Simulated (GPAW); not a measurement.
# STM contrast on 1T-CrO2 monolayer

Aim: Tersoff-Hamann images of 1T-CrO2 monolayer at several biases.

Calculated with GPAW 26.7.0; GPAW, PAW setups; layer in a repeated cell with vacuum, relaxation of atoms and in-plane cell, in the first sound run; inputs show where later runs differ.

### 1. The starting structure

The cell holds 3 atoms: 2 O and 1 Cr. Cell: a = 2.784 Å, b = 2.784 Å, c = 16.141 Å, α = 90.0°, β = 90.0°, γ = 120.0°. Vacuum lies along c.

### 2. Relaxation

Forces are removed first; all later runs use this geometry.

run.py reads:

```python
import json
import numpy as np
from ase import Atoms
from ase.filters import FrechetCellFilter
from ase.optimize import BFGS
from gpaw import GPAW, PW

slab = Atoms(
    ['O', 'Cr', 'O'],
    positions=[
        [1.39188, 0.80360, 7.00000],
        [0.00000, 0.00000, 8.07036],
        [-0.00000, 1.60720, 9.14072]],
    cell=[[2.78375, 0.0, 0.0], [-1.39188, 2.4108, 0.0], [0.0, 0.0, 16.1407]],
    pbc=[True, True, True],
    magmoms=[0.0, 3.0, 0.0])

slab.calc = GPAW(mode=PW(600), xc='PBE', kpts={'size': (12, 12, 1), 'gamma': True},
                 occupations={'name': 'fermi-dirac', 'width': 0.05}, nbands='160%',
                 convergence={'density': 1e-05}, maxiter=200,
                 symmetry={'tolerance': 1e-3}, txt='slab.txt')
result = {}
# The in-plane cell is free; stress needs a cell that repeats along all three vectors
path = []
opt = BFGS(FrechetCellFilter(slab, mask=[1, 1, 0, 0, 0, 1]), maxstep=0.2)
opt.attach(lambda: path.append((slab.get_potential_energy(), slab.positions.tolist(), slab.get_forces().tolist())))
result['relaxed'] = bool(opt.run(fmax=0.02, steps=45))
result['path'] = path
result['cell'] = slab.cell.tolist()
print('in-plane lattice', slab.cell.cellpar().round(4)[[0, 1, 5]])
energy = slab.get_potential_energy()
fermi = slab.calc.get_fermi_level()
v = slab.calc.get_electrostatic_potential().mean((0, 1)) - fermi
n = slab.calc.get_pseudo_density().mean((0, 1))
L = slab.cell[2, 2]
z = np.arange(len(v)) * L / len(v)
low, high = slab.positions[:, 2].min(), slab.positions[:, 2].max()
below, above = np.interp([low - 4.8, high + 4.8], z, v)
slopes = [np.interp(x, z, np.gradient(v, z)) for x in (low - 4.8, high + 4.8)]
eps = np.array([[slab.calc.get_eigenvalues(k, s) for k in range(len(slab.calc.get_ibz_k_points()))]
                for s in range(slab.calc.get_number_of_spins())]) - fermi
top, bottom = eps[eps < 0].max(), eps[eps > 0].min()
dipole = slab.get_dipole_moment()[2]
print(f'energy {energy:.4f} eV, Fermi level {fermi:.4f} eV, dipole {dipole:.5f} e A')
print(f'potential 4.8 A off the faces, from the Fermi level: lower {below:.4f} eV, upper {above:.4f} eV')
print(f'slope of the potential there: lower {slopes[0]:.5f}, upper {slopes[1]:.5f} eV/A')
print(f'nearest levels on the mesh: {top:.4f} and {bottom:.4f} eV')
print('magnetic moment', round(slab.get_magnetic_moment(), 3))
result.update(energy=energy, fermi=fermi, dipole=dipole, below=below, above=above, slopes=slopes, edges=[top, bottom],
              z=z.tolist(), v=v.tolist(), n=n.tolist(), positions=slab.positions.tolist(),
              forces=slab.get_forces(apply_constraint=False).tolist(), moments=slab.get_magnetic_moments().tolist())
json.dump(result, open('result.json', 'w'))
```

On the command line:

```console
$ OMP_NUM_THREADS=1 OPENBLAS_NUM_THREADS=1 python run.py
```

The program printed:

```text
Step          Energy          fmax
BFGS:    0      -24.443955        0.867094
BFGS:    1      -24.472143        0.678928
BFGS:    2      -24.567574        0.521595
BFGS:    3      -24.587056        0.399970
BFGS:    4      -24.623948        0.038159
BFGS:    5      -24.624289        0.005024
in-plane lattice [  2.8666   2.8666 120.0001]
energy -24.6171 eV, Fermi level -3.8598 eV, dipole 0.00023 e A
potential 4.8 A off the faces, from the Fermi level: lower 7.2072 eV, upper 7.2060 eV
slope of the potential there: lower -0.00030, upper 0.00081 eV/A
nearest levels on the mesh: -0.0484 and 0.0050 eV
magnetic moment 2.0
```

Wall time 2.7 min (1 thread of AMD EPYC 9B14 (Zen 4), shared host); peak memory 0.37 GiB.

Numbers from this step:

| Quantity | Value |
| --- | --- |
| dipole along the normal | 2.32e-4 e·Å |
| levels nearest the Fermi level on the mesh | -0.04838, 0.005044 eV from the Fermi level |
| site moments | -0.04210, 2.024, -0.04210 μB |
| sum of the site moments | 1.940 μB |

Table of electrostatic potential energy of an electron (without an applied field's), less the Fermi level, planar mean by z:

| z (Å) | electrostatic potential energy of an electron (without an applied field's), less the Fermi level, planar mean (eV) |
| --- | --- |
| 0.0 | 7.21 |
| 0.5 | 7.21 |
| 1.0 | 7.21 |
| 1.5 | 7.21 |
| 2.0 | 7.21 |
| 2.5 | 7.21 |
| 3.0 | 7.21 |
| 3.5 | 7.21 |
| 4.0 | 7.21 |
| 4.5 | 7.20 |
| 5.0 | 7.19 |
| 5.5 | 7.13 |
| 6.0 | 6.72 |
| 6.5 | 3.85 |
| 7.0 | -10.1 |
| 7.5 | -9.83 |
| 8.0 | -18.3 |
| 8.5 | -11.6 |
| 9.0 | -12.3 |
| 9.5 | 1.48 |
| 10.0 | 6.37 |
| 10.5 | 7.07 |
| 11.0 | 7.18 |
| 11.5 | 7.20 |
| 12.0 | 7.20 |
| 12.5 | 7.20 |
| 13.0 | 7.21 |
| 13.5 | 7.21 |
| 14.0 | 7.21 |
| 14.5 | 7.21 |
| 15.0 | 7.21 |
| 15.5 | 7.21 |
| 16.0 | 7.21 |

Table of pseudo valence density, planar mean by z:

| z (Å) | pseudo valence density, planar mean (e/Å³) |
| --- | --- |
| 4.0 | 2.5e-5 |
| 4.5 | 1.5e-4 |
| 5.0 | 9.1e-4 |
| 5.5 | 0.00586 |
| 6.0 | 0.0406 |
| 6.5 | 0.289 |
| 7.0 | 0.991 |
| 7.5 | 0.778 |
| 8.0 | 0.678 |
| 8.5 | 0.683 |
| 9.0 | 1.04 |
| 9.5 | 0.471 |
| 10.0 | 0.0718 |
| 10.5 | 0.0102 |
| 11.0 | 0.00156 |
| 11.5 | 2.5e-4 |
| 12.0 | 4.3e-5 |

Site moment by atom:

| atom | site moment (μB) |
| --- | --- |
| O1 | -0.04 |
| Cr2 | 2.02 |
| O3 | -0.04 |

The relaxation lowered the energy of the cell by 0.181 eV (energies extrapolated to zero smearing; the optimiser's log prints free energies). The largest force left on a free atom is 0.0050 eV/Å.

### 3. The slab's potential

The work function is the vacuum plateau of the electrostatic potential less the Fermi level; a dipole layer lets the two faces have plateaus of their own.

This step: GPAW, PAW setups; slab in vacuum (GPAW 26.7.0).

The cell differs from the one that the last finished run ended in (c 16.141 → 15.966 Å).

run.py reads:

```python
import json
import numpy as np
from ase import Atoms
from ase.dft.stm import STM
from gpaw import GPAW, PW

slab = Atoms(
    ['O', 'Cr', 'O'],
    positions=[
        [1.43331, 0.82752, 7.00000],
        [0.00000, -0.00000, 7.98292],
        [0.00000, 1.65504, 8.96584]],
    cell=[[2.86661, 0.0, 0.0], [-1.43331, 2.48256, 0.0], [0.0, 0.0, 15.9658]],
    pbc=[True, True, False],
    magmoms=[0.0, 3.0, 0.0])

slab.calc = GPAW(mode=PW(500), xc='PBE', kpts={'size': (12, 12, 1), 'gamma': True},
                 occupations={'name': 'fermi-dirac', 'width': 0.05}, nbands='160%',
                 convergence={'density': 1e-05}, maxiter=200,
                 poissonsolver={'dipolelayer': 'xy'},
                 symmetry={'tolerance': 1e-3}, txt='slab.txt')
result = {}
energy = slab.get_potential_energy()
fermi = slab.calc.get_fermi_level()
v = slab.calc.get_electrostatic_potential().mean((0, 1)) - fermi
n = slab.calc.get_pseudo_density().mean((0, 1))
L = slab.cell[2, 2]
z = np.arange(len(v)) * L / len(v)
low, high = slab.positions[:, 2].min(), slab.positions[:, 2].max()
below, above = np.interp([low - 4.8, high + 4.8], z, v)
slopes = [np.interp(x, z, np.gradient(v, z)) for x in (low - 4.8, high + 4.8)]
eps = np.array([[slab.calc.get_eigenvalues(k, s) for k in range(len(slab.calc.get_ibz_k_points()))]
                for s in range(slab.calc.get_number_of_spins())]) - fermi
top, bottom = eps[eps < 0].max(), eps[eps > 0].min()
dipole = slab.get_dipole_moment()[2]
print(f'energy {energy:.4f} eV, Fermi level {fermi:.4f} eV, dipole {dipole:.5f} e A')
print(f'potential 4.8 A off the faces, from the Fermi level: lower {below:.4f} eV, upper {above:.4f} eV')
print(f'slope of the potential there: lower {slopes[0]:.5f}, upper {slopes[1]:.5f} eV/A')
print(f'nearest levels on the mesh: {top:.4f} and {bottom:.4f} eV')
print('magnetic moment', round(slab.get_magnetic_moment(), 3))
result.update(energy=energy, fermi=fermi, dipole=dipole, below=below, above=above, slopes=slopes, edges=[top, bottom],
              z=z.tolist(), v=v.tolist(), n=n.tolist(), positions=slab.positions.tolist(),
              forces=slab.get_forces(apply_constraint=False).tolist(), moments=slab.get_magnetic_moments().tolist())

# Images need the states of the whole zone, up to time reversal
slab.calc = slab.calc.fixed_density(symmetry={'point_group': False}, txt='states.txt', nbands='220%',
                                    convergence={'bands': 'CBM+0.8'})
stm = STM(slab)
result['stm'] = []
for bias in [-0.5, 0.5]:
    height = high + 3.5
    current = stm.get_averaged_current(bias, height)
    x, y, h = stm.scan(bias, current)
    i, f = divmod(height / L * stm.ldos.shape[2], 1)
    I = abs((1 - f) * stm.ldos[:, :, int(i)] + f * stm.ldos[:, :, int(i) + 1])
    print(f'bias {bias} V: mean current at 3.5 A {current:.4e}, corrugation {np.ptp(h):.4f} A')
    result['stm'].append(dict(bias=bias, current=current, h=(h - high).tolist(), I=I.tolist()))
json.dump(result, open('result.json', 'w'))
```

The program printed:

```text
energy -23.9324 eV, Fermi level -3.8121 eV, dipole 0.00039 e A
potential 4.8 A off the faces, from the Fermi level: lower 7.2023 eV, upper 7.1941 eV
slope of the potential there: lower -0.00202, upper 0.00202 eV/A
nearest levels on the mesh: -0.0495 and 0.0039 eV
magnetic moment 2.0
bias -0.5 V: mean current at 3.5 A 3.1178e-07, corrugation 0.2903 A
bias 0.5 V: mean current at 3.5 A 1.1541e-06, corrugation 0.2199 A
```

It took 76 s on 1 thread; peak memory 0.45 GiB.

This step gave:

```yaml
dipole_along_the_normal: 3.89e-4 e·Å
levels_nearest_the_fermi_level_on_the_mesh: -0.04952, 0.003854 eV from the Fermi level
upper_work_function: 7.194 eV
lower_work_function: 7.202 eV
site_moments: -0.04221, 2.023, -0.04221 μB
corrugation_minus_0p5: 0.2903 Å
corrugation_0p5: 0.2199 Å
sum_of_the_site_moments: 1.939 μB
```

Electrostatic potential energy of an electron (without an applied field's), less the Fermi level, planar mean against z:

z (Å), electrostatic potential energy of an electron (without an applied field's), less the Fermi level, planar mean (eV) and a bar from the least value:
```
      0.0        7.2 ##############################
      0.5        7.2 ##############################
      1.0        7.2 ##############################
      1.5        7.2 ##############################
      2.0        7.2 ##############################
      2.5        7.2 ##############################
      3.0        7.2 ##############################
      3.5        7.2 ##############################
      4.0        7.2 ##############################
      4.5        7.2 ##############################
      5.0        7.2 ##############################
      5.5        7.1 ##############################
      6.0        6.5 #############################
      6.5        2.5 ########################
      7.0      -11.8 ########
      7.5      -10.7 #########
      8.0      -18.6 
      8.5      -10.3 ##########
      9.0      -11.4 ########
      9.5        3.1 #########################
     10.0        6.6 #############################
     10.5        7.1 ##############################
     11.0        7.2 ##############################
     11.5        7.2 ##############################
     12.0        7.2 ##############################
     12.5        7.2 ##############################
     13.0        7.2 ##############################
     13.5        7.2 ##############################
     14.0        7.2 ##############################
     14.5        7.2 ##############################
     15.0        7.2 ##############################
     15.5        7.2 ##############################
```

Pseudo valence density, planar mean against z:

z (Å), pseudo valence density, planar mean (e/Å³) and a bar:
```
     0.00       0.00 
     0.38       0.00 
     0.76       0.00 
     1.33       0.00 
     1.71       0.00 
     2.09       0.00 
     2.47       0.00 
     3.04       0.00 
     3.42       0.00 
     3.80       0.00 
     4.18       0.00 
     4.75       0.00 
     5.13       0.00 
     5.51       0.01 
     5.89       0.04 #
     6.46       0.34 #########
     6.84       0.93 ##########################
     7.22       0.96 ###########################
     7.60       0.65 ##################
     8.17       0.66 ##################
     8.55       0.77 ######################
     8.93       1.07 ##############################
     9.31       0.63 ##################
     9.88       0.08 ##
    10.26       0.02 
    10.64       0.00 
    11.02       0.00 
    11.59       0.00 
    11.97       0.00 
    12.35       0.00 
    12.73       0.00 
    13.30       0.00 
    13.69       0.00 
    14.07       0.00 
    14.45       0.00 
    15.02       0.00 
    15.40       0.00 
    15.78       0.00
```

Tip height over the top atom over a1 and a2. Sample bias -0.5 V, constant current at the mean current 3.5 Å over the top atom.

Values in Å, 15 rows by 15 columns:
```
3.44 3.37 3.34 3.58 3.55 3.48 3.57 3.63 3.57 3.48 3.55 3.58 3.34 3.37 3.44
3.48 3.34 3.35 3.56 3.56 3.56 3.62 3.62 3.56 3.56 3.56 3.35 3.34 3.48 3.50
3.49 3.58 3.56 3.56 3.50 3.58 3.61 3.58 3.50 3.56 3.56 3.58 3.49 3.50 3.50
3.59 3.55 3.56 3.50 3.46 3.58 3.58 3.46 3.50 3.56 3.55 3.59 3.50 3.46 3.50
3.50 3.48 3.56 3.58 3.58 3.60 3.58 3.58 3.56 3.48 3.50 3.54 3.51 3.51 3.54
3.42 3.57 3.62 3.61 3.58 3.58 3.61 3.62 3.57 3.42 3.51 3.54 3.51 3.54 3.51
3.60 3.63 3.62 3.58 3.46 3.58 3.62 3.63 3.60 3.47 3.51 3.49 3.49 3.51 3.47
3.60 3.57 3.56 3.50 3.50 3.56 3.57 3.60 3.60 3.49 3.48 3.46 3.48 3.49 3.60
3.42 3.48 3.56 3.56 3.56 3.48 3.42 3.47 3.49 3.47 3.47 3.47 3.47 3.49 3.47
3.50 3.55 3.56 3.56 3.55 3.50 3.51 3.51 3.48 3.47 3.47 3.47 3.48 3.51 3.51
3.58 3.58 3.35 3.58 3.58 3.54 3.54 3.49 3.46 3.47 3.47 3.46 3.49 3.54 3.54
3.49 3.34 3.34 3.49 3.50 3.51 3.51 3.49 3.48 3.47 3.48 3.49 3.51 3.51 3.50
3.48 3.37 3.48 3.50 3.46 3.51 3.54 3.51 3.49 3.49 3.51 3.54 3.51 3.46 3.50
3.44 3.44 3.50 3.50 3.50 3.54 3.51 3.47 3.60 3.47 3.51 3.54 3.50 3.50 3.50
3.38 3.44 3.48 3.49 3.58 3.50 3.42 3.60 3.60 3.42 3.50 3.58 3.49 3.48 3.44
```
Columns: a1 from 0 to 0.933; rows upwards: a2 from 0 to 0.933.

Local density of states summed over the bias window over a1 and a2. Sample bias -0.5 V, constant height 3.5 Å over the top atom.

Ten even steps from '0' (1.94 × 1e-7 arbitrary) to '9' (3.83 × 1e-7 arbitrary):
```
222575797575222
523777997773256
657867976875655
777658856777535
657789877567667
479988997468686
799757997565565
777667776642466
457875456433465
677776664333466
753577852332587
622656654445665
525536866668635
226557656567556
025676477467652
```
Columns: a1 from 0 to 0.933; rows upwards: a2 from 0 to 0.933.

Tip height over the top atom over a1 and a2. Sample bias 0.5 V, constant current at the mean current 3.5 Å over the top atom.

Ten even steps from '0' (3.36 Å) to '9' (3.58 Å):
```
530099999990035
400998778990044
509977777990555
699777777996666
698778778967777
697777779666766
197777791156651
198778911555551
699999615555551
699996655555556
600067665555667
500567765556776
434567655556765
554567611167654
554566611666545
```
Columns: a1 from 0 to 0.933; rows upwards: a2 from 0 to 0.933.

Local density of states summed over the bias window over a1 and a2. Sample bias 0.5 V, constant height 3.5 Å over the top atom.

Ten even steps from '_' (0.92 × 1e-6 arbitrary) to '@' (1.29 × 1e-6 arbitrary):
```
::____==##%%%%##%%%%##==____::
____::**@@@@%%%%@@@@**::____..
====**%%%%%%%%%%%%%%**========
####@@%%%%@@@@%%%%@@####%%%%%%
##%%@@%%@@@@@@%%@@%%##%%@@@@%%
**%%%%%%@@@@%%%%%%****##@@##**
++##%%%%%%%%%%##++==++****++==
++%%@@%%%%@@%%++--==++==++==--
**%%@@%%@@%%**================
####****####**++++======++++**
##==::==##%%##**========**##%%
==____==%%@@@@**++==++**@@@@%%
______==%%@@##++====++##@@%%==
::::..==%%%%**==--==**%%%%==..
==::__==####**++++**####==__::
```
Columns: a1 from 0 to 0.933; rows upwards: a2 from 0 to 0.933.

Force by atom:

| atom | x (eV/Å) | y (eV/Å) | z (eV/Å) | size |
| --- | --- | --- | --- | --- |
| O1 | 0.0000 | 0.0000 | 0.0515 | 0.0515 |
| Cr2 | 0.0000 | 0.0000 | 0.0000 | 0.0000 |
| O3 | 0.0000 | 0.0000 | -0.0515 | 0.0515 |

The potential is flat to 0.002 eV/Å where it is read, so the vacuum is wide enough.

### 4. What came out

```yaml
work_function_upper_and_lower_face: 7.194 and 7.202 eV
dipole_along_the_normal: 3.9e-4 e Å
corrugation_at_minus_0p5_v: 0.290 Å as printed, 0.15 Å or less without short-wave noise
corrugation_at_0p5_v: 0.220 Å as printed, 0.092 Å or less without short-wave noise
```

In words: At -0.5 V and 0.5 V GPAW's map carries short-wave noise, which can't be real at this height: without waves under 1.5 Å it spans 0.15 Å against 0.29 Å printed and 0.092 Å against 0.22 Å printed. The reading below uses the filtered value, which may still be too high. The corrugation at constant current is largest at -0.5 V, where the tip height varies by 0.15 Å over the cell. Negative sample bias images filled states, positive bias empty ones. The images are of Tersoff-Hamann type: an s-wave tip, no tip-sample forces, heights closer than in a microscope. The small printed dipole stands for a step of -9.9 meV from the lower to the upper face, and the probes find -8.3 meV; values this small are near the numerical noise of both. One magnetic start was tried; another order may lie lower. The layer's cell and atoms come from the relaxation; spin-orbit coupling and temperature are left out.

[Logs are printed without paths, hosts, clocks, repeated set-up lines and the standing remarks that a program may print on its own settings, such as how far it seeks lower states.]

[Hosts, paths, dates, database ids (printed as entryN), source tags and the programs' standing remarks are cut or masked in the printed files.]
